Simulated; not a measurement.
# I on Au(111), fcc start, 2x2 cell: work function, bands and core levels, part 2 of 4

Aim: how the adsorbate changes the work function, the valence spectrum and the core levels in I on Au(111), fcc start, 2x2 cell.

DFT, PBE, plane-wave PAW, scalar-relativistic; PAW set soft_1 (the session's first sound run).

So far, work function, upper face (eV): step 2 (the clean face) 5.26; step 3 (relaxing the atoms) 4.95.

**4. Layer-resolved bands, DOS and potential**

The main run: bands along the zone's path, each state's share in the top and middle regions, the DOS and the planar potential. The cell holds 4 small cells, so the bands are unfolded.

Contents of input.yaml:

```yaml
crystal:
  lattice:
    - [5.8831284195, 0.0, 0.0]
    - [2.9415642097, 5.094938665, 0.0]
    - [0.0, 0.0, 24.1553313595]
  atoms:
    - { symbol: I, position: [0.1669247546, 0.1666676094, 0.7055068019] }
    - { symbol: Au, position: [-0.0034893392, -0.003564759, 0.6089678519] }
    - { symbol: Au, position: [0.507265827, -0.0035955939, 0.6089811072] }
    - { symbol: Au, position: [-0.0035048885, 0.5071598321, 0.6089745025] }
    - { symbol: Au, position: [0.5000717808, 0.4999997977, 0.6028013083] }
    - { symbol: Au, position: [0.8364040846, 0.3318117136, 0.5074138552] }
    - { symbol: Au, position: [0.3318393708, 0.3318116397, 0.5074159646] }
    - { symbol: Au, position: [0.8333501496, 0.833333201, 0.5111275393] }
    - { symbol: Au, position: [0.3318393582, 0.8363765277, 0.507414916] }
    - { symbol: Au, position: [0.166666667, 0.166666667, 0.409920981] }
    - { symbol: Au, position: [0.666666667, 0.166666667, 0.409920981] }
    - { symbol: Au, position: [0.166666667, 0.666666667, 0.409920981] }
    - { symbol: Au, position: [0.666666667, 0.666666667, 0.409920981] }
    - { symbol: Au, position: [0.0, 0.0, 0.310490462] }
    - { symbol: Au, position: [0.5, 0.0, 0.310490462] }
    - { symbol: Au, position: [0.0, 0.5, 0.310490462] }
    - { symbol: Au, position: [0.5, 0.5, 0.310490462] }
kpoints:
  mp_grid: { grid: [6, 6, 1] }
scf:
  occupations: { method: fermi_dirac, width: 0.05 }
  n_extra_bands: 21
hamiltonian:
  xc: pbe
  pseudopotentials: { kind: paw, paw: { folder: soft_1 } }
output:
  forces: true
  write_potential: true
  volumetric_format: []
  dos:
    projected:
      site_lists:
        adsorbate: [0]
        layer_1: [1, 2, 3, 4]
        layer_2: [5, 6, 7, 8]
        layer_3: [9, 10, 11, 12]
        other_layers: [13, 14, 15, 16]
    de: 0.05
    e_range: [-30, 12]
    method: { smearing: { sigma: 0.15, scheme: gaussian } }
  eigenstates:
    kpoints:
      - [0.33333333, -0.33333333, 0.0]
      - [0.25, -0.375, 0.0]
      - [0.16666667, -0.41666667, 0.0]
      - [0.08333333, -0.45833333, 0.0]
      - [0.0, 0.5, 0.0]
      - [-0.08333333, 0.45833333, 0.0]
      # [... 29 more points ...]
      - [0.25, 0.5, 0.0]
      - [0.29166667, -0.41666667, 0.0]
    e_range: [-8.0, 4.0]
    unfold:
      supercell_matrix: [[2, 0, 0], [0, 2, 0], [0, 0, 1]]
      layers:
        axis: 3
        edges: [0.144896, 0.434294, 0.434394, 0.562537, 0.562637, 0.8711]
efield:
  axis: 3
  dipole_correction: true
```

Started as:

```bash
$ dft run input.yaml --threads 8 --pin off --max-ram 40960MiB --backend cuda --events-out ev --progress --plain --runs-dir out
```

Numbers of over 12 decimals in the logs are rounded to 6 here.

Log:

```text
[...]
Crystal: 17 atoms, lattice volume = 724.036 Å³
Basis set: ecut = 420 eV, 14073 PW (Γ), exchange–correlation on 80×80×324 points (8 copies of the dense FFT grid, shifted against one another)
Bands: 182, of which v1, the nominal top of the filled ones, is band 161 counted from 1 (160 counted from 0)
Symmetry: 1 space group operations
[...]
k-points: 20 of 36 (time reversal used)
[...]
SCF iter   1: F=—  HF=-217934.239611 eV  |F-HF|=—  |Δ(HF+E_count)|=         —  Δρ=4.04e-2  dr2=1.55e1  ethr=3.10e-3  p=-0.000 e·Å  D=-4.38e-8 V/Å  ΔV_dip=0.00 eV  dr2_dipole=4.10e-2  V_vac-E_F(+/−)=4.23/4.23 eV  ⟨swp⟩=6.8  Hψ=14865  notcnv=0  defer=13
[...]
SCF iter   6: F=—  HF=-217930.364654 eV  |F-HF|=—  |Δ(HF+E_count)|=   3.59e-3  Δρ=2.05e-4  dr2=3.34e-4  ethr=1.17e-6  p=0.032 e·Å  D=7.90e-3 V/Å  ΔV_dip=-0.19 eV  dr2_dipole=3.02e-6  V_vac-E_F(+/−)=4.95/5.14 eV  ⟨swp⟩=3.0  Hψ=6325  notcnv=0  defer=232
[...]
SCF 1 converged in 10 iterations: F = -217930.362837 eV  dr2 = 5.78e-8
[...]
SCF converged after 10 iterations
[...]
```

Wall time 6.6 s (1 × NVIDIA GB200 with 8 threads of Arm Neoverse V2, shared host); peak memory 3.8 GiB; 29 s of CPU time.

Numbers from this step:

```
smearing term TS                               : 0.05258 eV
Fermi energy                                   : 5.167 eV
share of occupied states in no projected shell : 0.012 of the occupied states in the window
DOS at the Fermi level                         : 6.155 states/eV/cell
```

A(k,E), total over k along the path and E. Zero: Fermi level.

Ten even steps from '0' (0.0 eV⁻¹) to '9' (12.6 eV⁻¹), each cell a mean:
```
010000000000000000000010011110
000000000000000000000000111100
001000000000000000000002221000
000000000000000000000001110000
000000000000000000000001100000
000100000000000000000010000000
000010000000000000000000000000
000011000000000000000100000000
001122110010001000011345321000
433233322223332222226755654444
111112443333433322465322233321
444433334446665544542211223334
223222345421111355432333222332
433443344666666765432211223334
444444444589998644343333333344
444444444421001333211111112344
344434421000000001111111113443
333331121000000002233222233333
000011101200000121123333332000
000000010022122101111122100000
000000100100110010000000000000
000000000011001001000000000000
```
Columns: k along the path (Å⁻¹) from 0 to 3.37; rows upwards: E (eV) from -7.7 to 2.34.

A(k,E), top over k along the path and E. Zero: Fermi level.

Values in eV⁻¹, 12 rows by 16 columns, each cell a mean:
```
0.21 0.27 0.18 0.14 0.12 0.23 0.19 0.18 0.16 0.10 0.18 0.15 0.27 0.49 0.44 0.23
0.15 0.26 0.20 0.19 0.17 0.15 0.12 0.17 0.11 0.22 0.15 0.21 0.51 0.46 0.16 0.11
0.09 0.24 0.23 0.17 0.18 0.14 0.17 0.14 0.18 0.12 0.14 0.23 0.32 0.23 0.14 0.10
0.21 0.24 0.36 0.24 0.19 0.15 0.15 0.15 0.12 0.26 0.22 0.25 0.18 0.11 0.12 0.19
0.43 0.59 0.83 0.52 0.37 0.41 0.36 0.42 0.43 0.36 0.47 1.09 1.42 0.93 0.60 0.44
0.79 0.62 0.68 1.26 1.02 1.03 1.33 1.15 0.89 0.89 1.67 1.60 1.08 1.32 1.03 0.83
1.28 1.31 1.24 1.24 1.77 1.45 1.42 1.48 1.75 1.85 1.49 1.09 0.98 1.06 1.34 1.26
2.03 1.72 1.44 1.30 1.64 2.36 2.55 2.46 2.24 1.77 1.29 0.91 0.90 1.03 1.30 1.97
1.25 1.51 1.71 1.69 1.21 0.71 0.50 0.58 0.80 0.91 0.84 0.74 0.64 0.73 1.20 1.27
0.54 0.59 0.58 0.54 0.41 0.14 0.12 0.12 0.20 0.64 0.83 0.99 1.09 1.09 0.85 0.54
0.05 0.05 0.13 0.30 0.40 0.54 0.49 0.54 0.46 0.37 0.40 0.41 0.46 0.34 0.10 0.05
0.01 0.01 0.02 0.07 0.22 0.33 0.29 0.32 0.32 0.15 0.06 0.03 0.03 0.02 0.02 0.01
```
Columns: k along the path (Å⁻¹) from 0 to 3.37; rows upwards: E (eV) from -7.7 to 2.34.

A(k,E), middle over k along the path and E. Zero: Fermi level.

Values in eV⁻¹, 12 rows by 16 columns, each cell a mean:
```
0.24 0.17 0.17 0.12 0.07 0.14 0.06 0.07 0.11 0.05 0.17 0.13 0.22 0.42 0.80 0.32
0.10 0.21 0.13 0.18 0.15 0.10 0.07 0.11 0.08 0.18 0.13 0.12 0.64 0.72 0.21 0.02
0.02 0.35 0.20 0.11 0.11 0.12 0.13 0.12 0.14 0.09 0.09 0.18 0.39 0.25 0.03 0.02
0.03 0.09 0.31 0.20 0.18 0.09 0.13 0.13 0.09 0.22 0.19 0.26 0.17 0.04 0.03 0.02
0.21 0.49 0.64 0.37 0.30 0.32 0.21 0.29 0.37 0.29 0.34 0.79 0.87 0.60 0.34 0.19
1.12 0.80 0.81 1.20 0.93 0.94 1.13 1.02 0.85 0.88 1.64 1.73 1.42 1.52 1.38 1.15
1.29 1.28 1.17 1.19 1.39 1.32 1.65 1.54 1.36 1.50 1.13 0.78 0.78 0.73 0.92 1.27
0.77 0.85 0.91 1.22 1.78 2.27 2.53 2.41 2.28 1.75 1.54 1.20 1.03 1.04 1.03 0.80
1.63 1.63 1.64 1.47 1.53 1.33 0.92 1.11 1.41 1.16 0.72 0.65 0.68 0.80 1.14 1.56
1.75 1.73 1.51 1.11 0.56 0.09 0.06 0.07 0.20 0.89 1.02 0.85 0.75 0.96 1.75 1.73
0.06 0.07 0.38 0.58 0.37 0.58 0.53 0.58 0.50 0.36 0.90 1.20 1.34 1.10 0.22 0.06
0.02 0.02 0.02 0.27 0.39 0.23 0.21 0.23 0.23 0.53 0.18 0.04 0.04 0.03 0.02 0.02
```
Columns: k along the path (Å⁻¹) from 0 to 3.37; rows upwards: E (eV) from -7.7 to 2.34.

A(k,E), bottom over k along the path and E. Zero: Fermi level.

Ten even steps from '_' (0.0 eV⁻¹) to '@' (5.1 eV⁻¹), each cell a mean:
```
__..________________________________________..____..::..::__
________________________________________________::::....____
____..______________________________________..--::::..______
________________..____________________________......________
____________________________________________......__________
______....__________..______..______________..______________
________..____________......________________________________
________....______________________________..________________
____......::....______________________....==++++==::..______
++++==----==++::------==++==------------%%%%****##****++++++
::::::::::::==**==============------++%%**----::--====--::::
==========----==++++++******++**++++++++--::::..::::====--==
::----::::--==++**++::........--**##**==----------::::====::
##++++****==--==++##@@%%%%%%@@@@##++++--::::....::------==##
----======++**++++++%%@@@@@@%%**++==--====--------------==--
++++++============--::______..------::..............::--==++
--============::__________________..::..::........::======--
::::------....::::________________::--====--------==----::::
________......__..::__________::::....::::----------::______
______________....__::--::----..__................__________
________________....____________..__________________________
____________________....__......__..________________________
```
Columns: k along the path (Å⁻¹) from 0 to 3.37; rows upwards: E (eV) from -7.7 to 2.34.

Peaks of A(k,E) at the labelled points: for each region the eleven nearest the zero at most, each over 6 % of that point's highest, less those above the energy where the solved bands run out; weight and spread sum the levels within three half widths or 0.3 eV, so near peaks share levels. Peaks of the spectral function, the first 40 of 124 rows:

```
point  weight on  E (eV)  A (1/eV)  weight near the peak  rms spread of levels (eV)
    K      total   -3.14     7.476                 3.063                       0.11
    K      total   -3.02     8.231                 3.456                      0.125
    K      total   -2.94     8.758                 3.428                      0.124
    K      total   -2.78     4.257                 2.644                      0.133
    K      total   -2.34     3.968                 2.617                      0.125
    K      total    -2.1     11.73                 3.268                      0.097
    K      total   -1.72     1.698                 0.409                      0.078
    K      total   -1.56     1.758                 0.452                      0.119
    K      total   -0.56     1.037                 0.166                      0.014
    K        top    -2.5      0.82                 0.645                      0.188
    K        top   -2.34     1.226                  0.58                      0.159
    K        top    -2.1     1.685                 0.493                      0.114
    K        top   -1.72      0.86                 0.306                      0.075
    K        top   -1.56     1.356                 0.346                      0.119
    K        top   -1.32     0.345                  0.24                      0.091
    K        top   -0.56     0.963                  0.16                      0.014
    K        top    0.04      0.48                 0.072                          0
    K        top     1.3     0.449                 0.083                      0.025
    K        top    1.78     0.461                 0.071                          0
    K     middle   -4.32     1.407                 0.591                      0.109
    K     middle   -4.26     1.488                 0.632                      0.113
    K     middle   -4.14     1.711                 0.624                      0.108
    K     middle   -3.14     3.517                 1.051                      0.095
    K     middle   -3.02     3.151                 1.123                      0.113
    K     middle   -2.78     0.955                 0.662                       0.13
    K     middle   -2.34      0.71                 0.793                      0.105
    K     middle    -2.1     4.603                 0.984                      0.072
    K     middle   -1.72     0.554                 0.089                       0.07
    K     bottom   -4.78     5.962                 1.991                      0.114
    K     bottom   -4.32     3.395                 0.993                      0.106
    K     bottom   -4.14     2.474                 0.976                      0.097
    K     bottom   -3.72     12.65                 1.982                      0.014
    K     bottom   -3.14     3.218                 1.373                        0.1
    K     bottom   -2.92     5.418                 1.422                      0.106
    K     bottom   -2.34     2.031                 1.244                      0.101
    K     bottom   -2.12     5.527                 1.807                        0.1
    K     bottom   -2.06      5.52                 1.789                      0.097
    Γ      total    -3.9     14.52                 4.373                      0.097
    Γ      total   -3.54     1.994                 1.451                      0.205
    Γ      total   -3.34      3.23                 0.586                      0.098
```

The DOS has structure finer than the step of the table below, so its rows give means over 0.5 eV, whole bins alone (the curve runs from -14.7 to 5.08 eV). Peaks (eV: height): total -5.72: 30.5, -4.12: 52.6, -2.83: 42.8, -2.02: 43.0; Au 5d -4.12: 49.3, -2.83: 39.6, -2.02: 41.4; Au 6s -6.22: 5.73, 0.47: 3.69, 2.38: 4.39, 3.58: 4.94; I 5p -4.22: 1.20, -2.92: 1.41, -2.23: 1.06, -1.52: 3.19; Au 6p* 0.57: 1.65, 2.38: 2.80, 3.88: 5.58, 4.78: 7.78.

* holds the states left over by the projection beside any projected weight of its own. The DOS by E, zero at the Fermi level; means over each step; values in states/eV/cell:

| E (eV) | total | Au 5d | Au 6s | I 5p | Au 6p* | I 5s |
| --- | --- | --- | --- | --- | --- | --- |
| -13.5 | 2.1e-4 | 0 | 9.9e-6 | 0 | 0 | 2.0e-4 |
| -13.0 | 2.49 | 0.0565 | 0.114 | 0.00753 | 0.00158 | 2.31 |
| -12.5 | 1.51 | 0.0344 | 0.0690 | 0.00456 | 9.7e-4 | 1.40 |
| -12.0 | 0 | 0 | 0 | 0 | 0 | 2.5e-5 |
| -11.5 | 0 | 0 | 0 | 0 | 0 | 0 |
| -11.0 | 0 | 0 | 0 | 0 | 0 | 0 |
| -10.5 | 0 | 0 | 0 | 0 | 0 | 0 |
| -10.0 | 0 | 0 | 0 | 0 | 0 | 0 |
| -9.5 | 1.1e-4 | 0 | 1.1e-4 | 0 | 0 | 0 |
| -9.0 | 0.283 | 0.00123 | 0.278 | 5.3e-4 | 0.00227 | 0.00167 |
| -8.5 | 1.01 | 0.0103 | 0.987 | 0.00206 | 0.00980 | 0.00500 |
| -8.0 | 1.11 | 0.0361 | 1.05 | 0.00376 | 0.0134 | 0.00554 |
| -7.5 | 2.67 | 0.213 | 2.38 | 0.0169 | 0.0387 | 0.0167 |
| -7.0 | 3.74 | 0.883 | 2.75 | 0.0351 | 0.0528 | 0.0191 |
| -6.5 | 11.3 | 6.54 | 4.52 | 0.0930 | 0.0986 | 0.0303 |
| -6.0 | 24.2 | 19.3 | 4.53 | 0.187 | 0.163 | 0.0293 |
| -5.5 | 26.3 | 23.1 | 2.73 | 0.221 | 0.225 | 0.0234 |
| -5.0 | 27.9 | 26.2 | 0.883 | 0.448 | 0.308 | 0.0333 |
| -4.5 | 36.3 | 33.9 | 1.21 | 0.764 | 0.374 | 0.0234 |
| -4.0 | 48.1 | 44.7 | 1.77 | 1.00 | 0.605 | 0.0154 |
| -3.5 | 35.1 | 32.3 | 1.38 | 0.866 | 0.500 | 0.00574 |
| -3.0 | 38.4 | 35.5 | 1.27 | 1.18 | 0.471 | 0.00412 |
| -2.5 | 37.0 | 34.8 | 1.08 | 0.855 | 0.330 | 0.00196 |
| -2.0 | 38.7 | 36.7 | 0.940 | 0.838 | 0.227 | 4.1e-4 |
| -1.5 | 16.5 | 12.4 | 1.48 | 2.35 | 0.271 | 0.00141 |
| -1.0 | 6.19 | 3.01 | 1.94 | 0.889 | 0.351 | 0.00339 |
| -0.5 | 3.84 | 1.41 | 1.58 | 0.509 | 0.332 | 0.00684 |
| 0.0 | 5.78 | 1.87 | 2.48 | 0.355 | 1.06 | 0.00762 |
| 0.5 | 6.09 | 1.40 | 2.99 | 0.293 | 1.40 | 0.00615 |
| 1.0 | 4.35 | 0.795 | 2.19 | 0.267 | 1.09 | 0.0113 |
| 1.5 | 5.90 | 0.862 | 2.88 | 0.148 | 2.00 | 0.00714 |
| 2.0 | 5.38 | 0.598 | 2.43 | 0.173 | 2.17 | 0.00833 |
| 2.5 | 5.76 | 0.587 | 2.97 | 0.124 | 2.08 | 0.00658 |
| 3.0 | 3.91 | 0.269 | 1.98 | 0.0652 | 1.59 | 0.00363 |
| 3.5 | 7.17 | 0.468 | 3.59 | 0.0781 | 3.03 | 0.00322 |
| 4.0 | 5.61 | 0.257 | 2.03 | 0.0574 | 3.26 | 0.00266 |
| 4.5 | 7.38 | 0.224 | 1.32 | 0.0329 | 5.80 | 0.00167 |

This run's widths, added to any smearing of the DOS itself: Gaussian 0.15 eV, Lorentzian 0.05 eV plus 0.08 an eV of depth. Table of intensity by binding energy, zero at the Fermi level; values in % of the maximum within 13 eV:

```
binding energy (eV)  21.2 eV  40.8 eV  1486.7 eV  5414.7 eV
                 -1     1.10     1.05       1.10       1.11
                  0     5.64     4.81       5.64       6.15
                  1     15.3     13.3       13.9       14.5
                  2     82.6     73.7       86.2       87.9
                  3     86.7     86.1       86.7       87.1
                  4     98.5     98.1       98.8       99.1
                  5     64.0     63.5       64.4       64.4
                  6     40.9     38.1       42.4       43.3
                  7     8.26     7.65       8.90       9.67
                  8     2.49     2.33       2.80       3.19
                  9     1.24     1.18       1.38       1.54
                 10    0.766    0.749      0.862      0.921
                 11    0.531    0.547      0.698      0.769
                 12        -    0.523      0.993       1.21
                 13        -    0.666       1.82       2.36
                 14        -    0.307      0.549      0.660
```

Maxima picked by a test of local sharpness, so broad peaks and shoulders can be missing; peaks within 0.45 eV of a curve's cut are left out. Valence peaks, by row:

| photon energy (eV) | binding energy (eV) | height (% of the maximum within 13 eV) | main shell | its share (%) |
| --- | --- | --- | --- | --- |
| 21.2 | 4.1 | 100 | Au 5d | 96.94 |
| 21.2 | 2.8 | 88.92 | Au 5d | 95.91 |
| 21.2 | 2.1 | 84.57 | Au 5d | 96.47 |
| 21.2 | 0.2 | 9.457 | Au 5d | 78.78 |
| 40.8 | 4.1 | 100 | Au 5d | 99.11 |
| 40.8 | 2.8 | 87.7 | Au 5d | 98.8 |
| 40.8 | 0.2 | 7.994 | Au 5d | 92.93 |
| 1487 | 4.1 | 100 | Au 5d | 98.4 |
| 1487 | 2.8 | 89.36 | Au 5d | 98.08 |
| 1487 | 2.1 | 88.23 | Au 5d | 98.41 |
| 1487 | 0.2 | 8.994 | Au 5d | 84.24 |
| 5415 | 4.05 | 100 | Au 5d | 97.85 |
| 5415 | 2.8 | 90.03 | Au 5d | 97.62 |
| 5415 | 2.1 | 89.97 | Au 5d | 98.04 |
| 5415 | 0.2 | 9.789 | Au 5d | 76.84 |

From the Fermi level. Table of planar mean, electrostatic potential by z:

```
z (Å)  planar mean, electrostatic potential (eV)
  0.0                                       5.03
  0.5                                       5.07
  1.0                                       5.11
  1.5                                       5.15
  2.0                                       5.15
  2.5                                       5.15
  3.0                                       5.15
  3.5                                       5.14
  4.0                                       5.14
  4.5                                       5.13
  5.0                                       5.09
  5.5                                       4.91
  6.0                                       4.19
  6.5                                      0.940
  7.0                                      -9.87
  7.5                                      -15.5
  8.0                                      -9.96
  8.5                                      0.117
  9.0                                      -1.51
  9.5                                      -12.1
 10.0                                      -15.5
 10.5                                      -8.02
 11.0                                      0.482
 11.5                                      -3.85
 12.0                                      -13.8
 12.5                                      -14.6
 13.0                                      -5.19
 13.5                                      0.720
 14.0                                      -6.17
 14.5                                      -14.8
 15.0                                      -13.1
 15.5                                      -2.61
 16.0                                       2.20
 16.5                                      0.472
 17.0                                      0.145
 17.5                                      0.519
 18.0                                       3.34
 18.5                                       4.60
 19.0                                       4.87
 19.5                                       4.93
 20.0                                       4.94
 20.5                                       4.95
 21.0                                       4.95
 21.5                                       4.95
 22.0                                       4.95
 22.5                                       4.95
 23.0                                       4.95
 23.5                                       4.98
 24.0                                       5.02
```

Shapes are the site's partial DOS without matrix elements, which overweights lines from ligand s bands. Intensity, Au L-beta5 against emission energy less the core level's binding energy, zero at the Fermi level; read off at these points:

```csv
emission energy less the core level's binding energy (eV),"intensity, Au L-beta5 (% of the unpolarised maximum)"
-14.50,8.17
-14.00,8.96
-13.50,9.87
-13.00,10.9
-12.50,12.1
-12.00,13.5
-11.50,15.2
-11.00,17.2
-10.50,19.6
-10.00,22.4
-9.50,25.8
-9.00,30.0
-8.50,35.0
-8.00,41.0
-7.50,48.0
-7.00,55.9
-6.50,64.6
-6.00,73.5
-5.50,82.1
-5.00,89.7
-4.50,95.5
-4.00,99.1
-3.62,100.0
-3.50,99.9
-3.00,97.9
-2.50,93.2
-2.00,86.1
-1.50,77.3
-1.00,67.8
-0.50,58.4
0.00,49.8
0.50,42.3
1.00,36.0
```

Recipe: projected DOS times atomic cross section and asymmetry factor (unpolarised light, 45° from the beam), occupied states only, Fermi edge at 77 K, a Lorentzian width of 0.05 eV growing by 0.08 eV per eV of binding energy, and a resolution of 0.15 eV. Each atom is damped by exp[−depth/(λ cos θ)], θ = 60° from the normal, λ from the universal curve. Curves are cut 10 eV under the photon energy, above any shell that the free atom's threshold puts out of reach, or at the lower edge of the window: 11.2 eV at 21.2 eV, 14.8 eV at 40.8 eV, 14.8 eV at 1486.7 eV and 14.8 eV at 5414.7 eV. A star in tables and legends marks shells that hold the states left over by the projection (1.2 % of the filled ones), a stand-in for orbitals that the files don't project on. Matrix elements of the solid and inelastic losses aren't modelled, nor non-dipole terms, which matter above 3 keV.

How the area divides among the shells (%):

```csv
shell,21.2 eV,40.8 eV,1486.7 eV,5414.7 eV
I 5p,4.3,1.3,1.6,1.6
Au 6s,0.3,0.0,1.1,2.3
Au 5d,95.4,98.5,96.5,95.0
```

Cross sections used, in Mb an electron:

```
shell  21.2 eV  40.8 eV  1486.7 eV  5414.7 eV
 I 5p      1.9     0.19     7.5e-4     4.8e-5
Au 6s    0.081    0.013     2.8e-4     3.0e-5
Au 5d      3.0      3.4     0.0024     1.2e-4
```

[end of part 2 of 4]

[Logs are printed without paths, hosts, clocks, repeated set-up lines and the standing remarks that a program may print on its own settings, such as how far it seeks lower states.]

[Hosts, paths, dates, database ids (printed as entryN), source tags and the programs' standing remarks are cut or masked in the printed files.]

[Maps of the electrostatic potential energy from the program leave out the sawtooth potential of an applied field or a dipole correction, so their vacuum need not be flat; work functions include it.]
